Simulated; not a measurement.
# Metal on semiconductor: SiC/NbB2, part 2 of 2

Wanted: barrier heights, local density of states and T(E) for SiC/NbB2. The semiconductor is SiC zinc blende(111), undoped, with its far face capped by hydrogen, and the metal is NbB2 AlB2(0001), with SiC wurtzite(0001) between them (whole bilayers). After relaxation the nearest pair at the metal is B–Si at 2.87 Å, at a slant, too long for a bond. The common net has a side of 3.09 Å, which strains the semiconductor by -0.2 %, the layer between by +0.0 % and the metal by -0.6 %, against typed lattice constants near PBE's. The first steps treat the bulk crystals alone.

PBE DFT, plane waves, PAW files (the session's first sound run).

So far. Step 4 (Relaxing the interfaces): The largest force component on a free atom ends at 0.0081 eV/Å. At one or more of this run's solves the program warned of density in the dipole ramp over its bound, where dipole, forces and levels can be off. Step 5 (The contact's transmission, atomic planes in the …): The semiconductor's channels close between -1.30 and +0.10 eV. In the worse lead the potential repeats within 18 meV, which the program lets pass.

## 6. The contact's transmission, atomic planes in the barrier 16, gap between the electrodes 22.65 Å

System of this step: SiC/NbB2. The cell holds 49 atoms: 15 C, 15 Si, 12 B, 6 Nb and 1 H. Cell: a = 3.090 Å, b = 3.090 Å, c = 71.980 Å, α = 90.0°, β = 90.0°, γ = 120.0°. Regions: left electrode, 14 atoms (7 C and 7 Si); barrier, 16 atoms (8 C and 8 Si); right electrode, 18 atoms (12 B and 6 Nb). Vacuum lies along c.

A thicker layer between them.

input.yaml reads:

```yaml
crystal:
  lattice:
    - [3.09, 0.0, 0.0]
    - [-1.545, 2.6760184977, 0.0]
    - [0.0, 0.0, 71.9800369253]
  atoms:
    - { symbol: C, position: [0.66666667, 0.33333333, 0.112531201] }
    - { symbol: Si, position: [0.0, 0.0, 0.1213274703] }
    - { symbol: C, position: [0.0, 0.0, 0.1476751602] }
    - { symbol: Si, position: [0.33333333, 0.66666667, 0.1564714296] }
    - { symbol: C, position: [0.33333333, 0.66666667, 0.1828191195] }
    - { symbol: Si, position: [0.66666667, 0.33333333, 0.1916153889] }
    - { symbol: C, position: [0.66666667, 0.33333333, 0.2179630788] }
    - { symbol: Si, position: [0.0, 0.0, 0.2267593482] }
[... 37 atom lines left out ...]
    - { symbol: B, position: [0.33333333, 0.66666667, 0.8794937878] }
    - { symbol: B, position: [0.66666667, 0.33333333, 0.8794937878] }
    - { symbol: Nb, position: [0.0, 0.0, 0.902750814] }
    - { symbol: H, position: [0.66666667, 0.33333333, 0.097249186] }
kpoints:
  mp_grid: { grid: [12, 12, 1] }
scf:
  occupations: { method: fermi_dirac, width: 0.1 }
  max_iter: 150
hamiltonian:
  xc: pbe
efield:
  axis: 3
  dipole_correction: true
output:
  transmission:
    kmesh: [18, 18]
    e_range: [-2.5, 2.5]
    de: 0.05
    leads: [[5, 7], [39, 42]]
  dos: { projected: true, e_range: [-6, 5], de: 0.05 }
  write_potential: true
  write_density: true
  volumetric_format: npy
```

On the command line:

```
dft run input.yaml --threads 4 --pin off --max-ram 16384MiB --backend cpu --events-out ev --progress --plain --runs-dir out
```

It took 4.9 min on 4 threads of Arm Neoverse V1, shared host; peak memory 3.5 GiB; 19 min of CPU time.

This step gave:

```yaml
free_energy: -42517.2980 eV
fermi_energy: 10.08 eV
channels_of_the_lower_lead: 0.009259
potential_step_in_the_lower_lead: 40.8 meV
potential_step_in_the_upper_lead: 17.5 meV
```

One spin. Transmission, zone mean against energy, zero at the Fermi level:

| energy (eV) | transmission, zone mean |
| --- | --- |
| -2.400 | 0.106 |
| -2.200 | 0.0746 |
| -2.000 | 0.0775 |
| -1.800 | 0.0431 |
| -1.600 | 0.0316 |
| -1.400 | 3.9e-4 |
| -1.200 | 0 |
| -1.000 | 0 |
| -0.800 | 0 |
| -0.600 | 0 |
| -0.400 | 0 |
| -0.200 | 0 |
| 0.000 | 0 |
| 0.200 | 2.5e-9 |
| 0.400 | 4.6e-8 |
| 0.600 | 7.8e-6 |
| 0.800 | 1.0e-5 |
| 1.000 | 2.1e-5 |
| 1.200 | 6.7e-5 |
| 1.400 | 1.4e-4 |
| 1.600 | 0.00389 |
| 1.800 | 0.0223 |
| 2.000 | 0.0416 |
| 2.150 | 0.131 |
| 2.200 | 0.0914 |
| 2.300 | 0.142 |
| 2.400 | 0.142 |
| 2.450 | 0.174 |

One spin. Open channels, zone mean against energy, zero at the Fermi level:

| energy (eV) | lower lead | upper lead |
| --- | --- | --- |
| -2.50 | 1.13 | 0.546 |
| -2.35 | 0.972 | 0.528 |
| -2.25 | 0.769 | 0.343 |
| -2.10 | 0.620 | 0.231 |
| -1.95 | 0.472 | 0.231 |
| -1.80 | 0.380 | 0.225 |
| -1.70 | 0.287 | 0.225 |
| -1.55 | 0.157 | 0.324 |
| -1.40 | 0.00617 | 0.509 |
| -1.30 | 0 | 0.491 |
| -1.15 | 0 | 0.602 |
| -1.00 | 0 | 0.756 |
| -0.90 | 0 | 0.830 |
| -0.75 | 0 | 0.904 |
| -0.60 | 0 | 1.03 |
| -0.45 | 0 | 0.997 |
| -0.35 | 0 | 1.03 |
| -0.20 | 0 | 1.24 |
| -0.05 | 0 | 1.33 |
| 0.00 | 0.00926 | 1.33 |
| 0.05 | 0.00926 | 1.38 |
| 0.20 | 0.0648 | 1.55 |
| 0.35 | 0.0648 | 1.69 |
| 0.45 | 0.102 | 1.74 |
| 0.60 | 0.139 | 1.81 |
| 0.75 | 0.176 | 2.00 |
| 0.90 | 0.176 | 1.98 |
| 1.00 | 0.213 | 2.00 |
| 1.15 | 0.306 | 2.03 |
| 1.30 | 0.343 | 1.79 |
| 1.40 | 0.343 | 1.83 |
| 1.55 | 0.361 | 1.65 |
| 1.70 | 0.472 | 1.73 |
| 1.80 | 0.528 | 1.69 |
| 1.95 | 0.602 | 1.82 |
| 2.10 | 0.602 | 1.50 |
| 2.25 | 0.639 | 1.90 |
| 2.35 | 0.639 | 1.88 |
| 2.50 | 0.806 | 1.95 |

Projected DOS an atom over height of the atomic layer and energy from the Fermi level. Layers: H C Si C Si C Si C Si C Si C Si C Si C Si C Si C Si C Si C Si C Si C Si C Si B2 Nb B2 Nb B2 Nb B2 Nb B2 Nb B2 Nb; projections on atoms miss part of the total, and the computed bands can run out at the top of the range; a column is the mean of 3 neighbouring layers, the last of those left over.

Values in states/eV, 22 rows by 15 columns, each cell a mean:
```
0.26 0.25 0.30 0.24 0.31 0.26 0.33 0.25 0.34 0.28 0.38 0.36 0.42 0.28 0.34
0.26 0.27 0.35 0.30 0.34 0.27 0.31 0.25 0.34 0.31 0.39 0.30 0.41 0.31 0.59
0.27 0.28 0.31 0.25 0.30 0.28 0.39 0.31 0.33 0.25 0.36 0.31 0.45 0.42 1.22
0.20 0.23 0.33 0.30 0.32 0.26 0.25 0.21 0.27 0.26 0.67 0.44 0.59 0.44 1.02
0.17 0.16 0.16 0.14 0.19 0.23 0.30 0.25 0.32 0.18 0.62 0.65 1.10 0.73 1.21
0.09 0.13 0.16 0.12 0.17 0.21 0.33 0.24 0.22 0.10 0.57 0.63 1.02 0.49 0.77
0.04 0.09 0.09 0.09 0.10 0.11 0.11 0.06 0.05 0.07 0.63 0.45 0.76 0.46 1.45
0.02 0.06 0.08 0.08 0.09 0.06 0.02 0.01 0.01 0.03 0.38 0.48 0.79 0.51 1.82
0.01 0.03 0.05 0.04 0.05 0.02 0.00 0.00 0.00 0.03 0.35 0.47 0.73 0.44 1.35
0.00 0.01 0.02 0.02 0.02 0.01 0.00 0.00 0.01 0.05 0.48 0.36 0.62 0.36 1.46
0.00 0.00 0.00 0.00 0.00 0.00 0.00 0.00 0.01 0.06 0.43 0.28 0.50 0.29 1.76
0.00 0.00 0.00 0.00 0.00 0.00 0.00 0.00 0.00 0.02 0.15 0.16 0.35 0.18 1.74
0.04 0.03 0.01 0.01 0.01 0.01 0.01 0.05 0.05 0.11 0.17 0.11 0.18 0.13 0.94
0.15 0.20 0.14 0.23 0.11 0.16 0.10 0.22 0.17 0.41 0.52 0.14 0.16 0.09 0.28
0.23 0.43 0.30 0.42 0.25 0.33 0.21 0.39 0.28 0.40 0.32 0.14 0.21 0.17 0.68
0.32 0.64 0.43 0.60 0.42 0.56 0.40 0.62 0.44 0.50 0.40 0.23 0.30 0.26 0.88
0.33 0.63 0.41 0.60 0.44 0.66 0.54 0.80 0.60 0.62 0.37 0.31 0.47 0.36 0.61
0.34 0.62 0.47 0.60 0.46 0.65 0.51 0.55 0.48 0.66 0.47 0.56 0.69 0.57 0.42
0.32 0.65 0.52 0.62 0.49 0.60 0.45 0.60 0.42 0.56 0.53 0.65 0.80 0.64 0.42
0.32 0.55 0.41 0.53 0.41 0.50 0.37 0.43 0.35 0.42 0.44 0.73 0.81 0.67 0.35
0.32 0.40 0.34 0.42 0.39 0.43 0.34 0.40 0.31 0.40 0.33 0.46 0.52 0.48 0.20
0.37 0.33 0.33 0.38 0.33 0.37 0.31 0.35 0.29 0.37 0.28 0.43 0.41 0.44 0.18
```
Columns: height of the atomic layer (Å) from 7.94 to 65.0 (not evenly spaced); rows upwards: energy from the Fermi level (eV) from -6 to 5.

The semiconductor's channels close between -1.40 and +0.00 eV. In the worse lead the potential repeats within 41 meV, which the program flags as too much for a lead, so a field runs through the lead, as a polar stacking gives, or the lead is short. At one or more of this run's solves the program warned of density in the dipole ramp over its bound, where dipole, forces and levels can be off.

## 7. The first cell with another functional, cutoff 500 eV

This step: r2SCAN DFT, plane waves, PAW files; ballistic transmission by layer matching between semi-infinite leads.

System of this step: SiC/NbB2. The cell holds 41 atoms: 11 C, 11 Si, 12 B, 6 Nb and 1 H. Cell: a = 3.090 Å, b = 3.090 Å, c = 61.800 Å, α = 90.0°, β = 90.0°, γ = 120.0°. Regions: left electrode, 14 atoms (7 C and 7 Si); barrier, 8 atoms (4 C and 4 Si); right electrode, 18 atoms (12 B and 6 Nb). Vacuum lies along c.

r2SCAN opens the gap somewhat, so the first cell is run again with it to see how the barriers share the change.

input.yaml reads:

```yaml
crystal:
  lattice:
    - [3.09, 0.0, 0.0]
    - [-1.545, 2.6760184977, 0.0]
    - [0.0, 0.0, 61.8003405539]
  atoms:
    - { symbol: C, position: [0.66666667, 0.33333333, 0.1310672389] }
    - { symbol: Si, position: [0.0, 0.0, 0.1413124218] }
    - { symbol: C, position: [0.0, 0.0, 0.1720000795] }
    - { symbol: Si, position: [0.33333333, 0.66666667, 0.1822452624] }
    - { symbol: C, position: [0.33333333, 0.66666667, 0.21293292] }
    - { symbol: Si, position: [0.66666667, 0.33333333, 0.223178103] }
    - { symbol: C, position: [0.66666667, 0.33333333, 0.2538657606] }
    - { symbol: Si, position: [0.0, 0.0, 0.2641109435] }
[... 29 atom lines left out ...]
    - { symbol: B, position: [0.33333333, 0.66666667, 0.8596441132] }
    - { symbol: B, position: [0.66666667, 0.33333333, 0.8596441132] }
    - { symbol: Nb, position: [0.0, 0.0, 0.8867320158] }
    - { symbol: H, position: [0.66666667, 0.33333333, 0.1132679842] }
kpoints:
  mp_grid: { grid: [12, 12, 1] }
scf:
  occupations: { method: fermi_dirac, width: 0.1 }
  max_iter: 150
hamiltonian:
  xc: r2scan
efield:
  axis: 3
  dipole_correction: true
output:
  transmission:
    kmesh: [18, 18]
    e_range: [-2.5, 2.5]
    de: 0.05
    leads: [[5, 7], [31, 34]]
  dos: { projected: true, e_range: [-6, 5], de: 0.05 }
  write_potential: true
  write_density: true
  volumetric_format: npy
```

The job ended after 5.3 min (4 threads; peak memory 4.1 GiB).

This step gave:

| Item | Value |
| --- | --- |
| free energy | -39090.4893 eV |
| Fermi energy | 10.04 eV |
| channels of the lower lead | 0 |
| potential step in the lower lead | 5.7 meV |
| potential step in the upper lead | 17.1 meV |

One spin. Table of transmission, zone mean by energy, zero at the Fermi level:

```
energy (eV)  transmission, zone mean
     -2.400                   0.0606
     -2.200                   0.0631
     -2.150                   0.0715
     -2.000                   0.0565
     -1.800                   0.0278
     -1.600                  0.00165
     -1.400                        0
     -1.200                        0
     -1.000                        0
     -0.800                        0
     -0.600                        0
     -0.400                        0
     -0.200                        0
      0.000                        0
      0.200                        0
      0.400                   1.0e-8
      0.600                   3.1e-4
      0.800                   6.4e-4
      1.000                  0.00134
      1.200                  0.00258
      1.400                  0.00829
      1.600                   0.0154
      1.800                   0.0205
      1.850                   0.0479
      2.000                   0.0248
      2.200                   0.0389
      2.400                    0.105
```

One spin. Open channels, zone mean against energy, zero at the Fermi level:

```csv
energy (eV),lower lead,upper lead
-2.50,0.824,0.528
-2.35,0.676,0.380
-2.25,0.583,0.269
-2.10,0.435,0.231
-1.95,0.306,0.188
-1.80,0.213,0.225
-1.70,0.157,0.25
-1.55,0,0.380
-1.40,0,0.491
-1.30,0,0.528
-1.15,0,0.701
-1.00,0,0.830
-0.90,0,0.830
-0.75,0,0.904
-0.60,0,1.03
-0.45,0,0.997
-0.35,0,1.05
-0.20,0,1.27
-0.05,0,1.37
0.00,0,1.33
0.05,0,1.38
0.20,0.00926,1.55
0.35,0.0278,1.57
0.45,0.0648,1.70
0.60,0.0648,1.81
0.75,0.120,2.03
0.90,0.139,2.02
1.00,0.176,1.96
1.15,0.213,2.11
1.30,0.306,1.87
1.40,0.306,1.76
1.55,0.343,1.83
1.70,0.343,1.76
1.80,0.361,1.73
1.95,0.472,1.77
2.10,0.528,1.56
2.25,0.602,1.59
2.35,0.602,1.94
2.50,0.639,1.94
```

Projected DOS an atom over height of the atomic layer and energy from the Fermi level. Layers: H C Si C Si C Si C Si C Si C Si C Si C Si C Si C Si C Si B2 Nb B2 Nb B2 Nb B2 Nb B2 Nb B2 Nb; projections on atoms miss part of the total, and the computed bands can run out at the top of the range; a column is the mean of 3 neighbouring layers, the last of those left over.

Values in states/eV, 22 rows by 12 columns, each cell a mean:
```
0.26 0.25 0.35 0.28 0.33 0.26 0.32 0.27 0.40 0.33 0.37 0.27
0.26 0.25 0.28 0.22 0.27 0.27 0.38 0.25 0.37 0.25 0.40 0.39
0.23 0.29 0.39 0.33 0.35 0.25 0.27 0.29 0.50 0.35 0.54 0.79
0.16 0.12 0.16 0.14 0.17 0.17 0.24 0.18 0.90 0.49 0.77 0.76
0.13 0.16 0.16 0.12 0.17 0.22 0.25 0.17 1.02 0.65 1.06 0.60
0.05 0.11 0.14 0.12 0.13 0.13 0.11 0.16 0.97 0.60 0.87 0.56
0.03 0.07 0.07 0.06 0.07 0.06 0.04 0.19 0.70 0.38 0.72 0.84
0.02 0.06 0.07 0.05 0.08 0.03 0.02 0.12 0.64 0.47 0.79 0.90
0.00 0.02 0.04 0.03 0.03 0.01 0.01 0.14 0.61 0.45 0.66 0.63
0.00 0.01 0.01 0.01 0.01 0.01 0.02 0.23 0.54 0.35 0.56 0.72
0.00 0.00 0.00 0.00 0.00 0.00 0.03 0.24 0.45 0.29 0.45 0.81
0.00 0.00 0.00 0.00 0.00 0.00 0.01 0.05 0.24 0.21 0.30 0.85
0.00 0.00 0.00 0.00 0.00 0.01 0.02 0.08 0.21 0.11 0.22 0.67
0.11 0.11 0.07 0.13 0.07 0.14 0.15 0.35 0.28 0.08 0.13 0.12
0.18 0.30 0.22 0.34 0.20 0.30 0.21 0.38 0.28 0.11 0.22 0.33
0.26 0.52 0.36 0.53 0.35 0.48 0.31 0.39 0.35 0.17 0.30 0.45
0.33 0.64 0.41 0.57 0.45 0.65 0.42 0.35 0.36 0.24 0.42 0.41
0.31 0.59 0.43 0.60 0.43 0.70 0.57 0.43 0.50 0.38 0.55 0.38
0.33 0.63 0.49 0.60 0.44 0.54 0.46 0.46 0.78 0.57 0.66 0.44
0.28 0.60 0.46 0.57 0.48 0.50 0.37 0.38 0.68 0.68 0.80 0.51
0.33 0.50 0.36 0.45 0.38 0.46 0.34 0.39 0.60 0.63 0.64 0.34
0.31 0.36 0.32 0.39 0.34 0.37 0.30 0.32 0.40 0.43 0.45 0.31
```
Columns: height of the atomic layer (Å) from 7.94 to 54.0 (not evenly spaced); rows upwards: energy from the Fermi level (eV) from -6 to 5.

The semiconductor's channels close between -1.60 and +0.20 eV. In the worse lead the potential repeats within 17 meV, which the program lets pass. At one or more of this run's solves the program warned of density in the dipole ramp over its bound, where dipole, forces and levels can be off.

## 8. A repeat with changed settings

This step: PBE DFT, plane waves, PAW files; ballistic transmission by layer matching between semi-infinite leads; changed: kpoints.mp_grid.grid = [10, 10, 1], scf.eigensolver.kind = "davidson", basis.precision = "f64".

This run repeats an earlier one, its twin (the mis run, 8 atomic planes between the electrodes), with three settings changed (kpoints.mp_grid.grid, scf.eigensolver.kind, basis.precision; files written aside). It is meant to test whether the SCF mesh is converged, whether the numerical route changes the result or only the time and how the run responds. Where the input is shown as a difference, that is against the step before, not the twin.

input.yaml, as its differences from that of step 7:

```diff
@@ -48,3 +48,3 @@
 kpoints:
-  mp_grid: { grid: [12, 12, 1] }
+  mp_grid: { grid: [10, 10, 1] }
 scf:
@@ -52,4 +52,5 @@
   max_iter: 150
+  eigensolver: { kind: davidson }
 hamiltonian:
-  xc: r2scan
+  xc: pbe
 efield:
@@ -67 +68,3 @@
   volumetric_format: npy
+basis:
+  precision: f64
```

Wall time 3.8 min (4 threads); peak memory 2.2 GiB.

This number moved little. The mean transmission between -2.50 and +2.50 eV is 0.0315 against 0.0317 in the twin: no change within 1 %.

Side by side:

```
                              quantity   this run  sound run  difference
                      free energy (eV)  -38968.67  -38968.68      0.0124
                     Fermi energy (eV)     9.9293     9.9357    -0.00636
potential step in the lower lead (meV)       16.1       14.4        1.70
potential step in the upper lead (meV)       30.5       17.6        12.9
```

One result that differs is the potential step in the upper lead, 30.5 meV against 17.6 meV.

## 9. Results

| Property | Result |
| --- | --- |
| valence edge of the semiconductor lead against the Fermi level, 8 planes | -1.30 eV |
| conduction edge of the semiconductor lead against the Fermi level, 8 planes | +0.10 eV |
| valence edge of the semiconductor lead against the Fermi level, 16 planes | -1.40 eV |
| conduction edge of the semiconductor lead against the Fermi level, 16 planes | +0.00 eV |
| valence edge of the semiconductor lead against the Fermi level, r2SCAN | -1.60 eV |
| conduction edge of the semiconductor lead against the Fermi level, r2SCAN | +0.20 eV |

In words: The metal's Fermi level lies in the gap of the semiconductor, 0.10 eV under the first conduction channel and 1.30 eV over the last valence one, as read in the lead, away from the contact; bands can bend on the way there. The edges are read from the typed mesh and energy grid, to 0.05 eV at best. Adding 8 atomic planes to the layer under the metal moves the conduction edge by -0.10 eV. The added planes are copies of a relaxed pair, not bulk, so this is no clean test of a field. r2SCAN moves the edges to -1.60 and +0.20 eV, 1.80 eV apart on the grid against 1.40 eV. The semiconductor is undoped and only a few nanometres thick, with its far face capped by hydrogen. A semilocal functional narrows gaps, and the two barriers add up to the gap, so their sum is too small. No spin-orbit coupling, phonons, disorder or image charges enter; the interfaces are ordered, one cell wide and lattice-matched by strain. Semilocal gaps are too small, which can bring a band edge of the barrier nearer to the Fermi level than it is.

[Logs are printed without paths, hosts, clocks, repeated set-up lines and the standing remarks that a program may print on its own settings, such as how far it seeks lower states.]

[Hosts, paths, dates, database ids (printed as entryN), source tags and the programs' standing remarks are cut or masked in the printed files.]
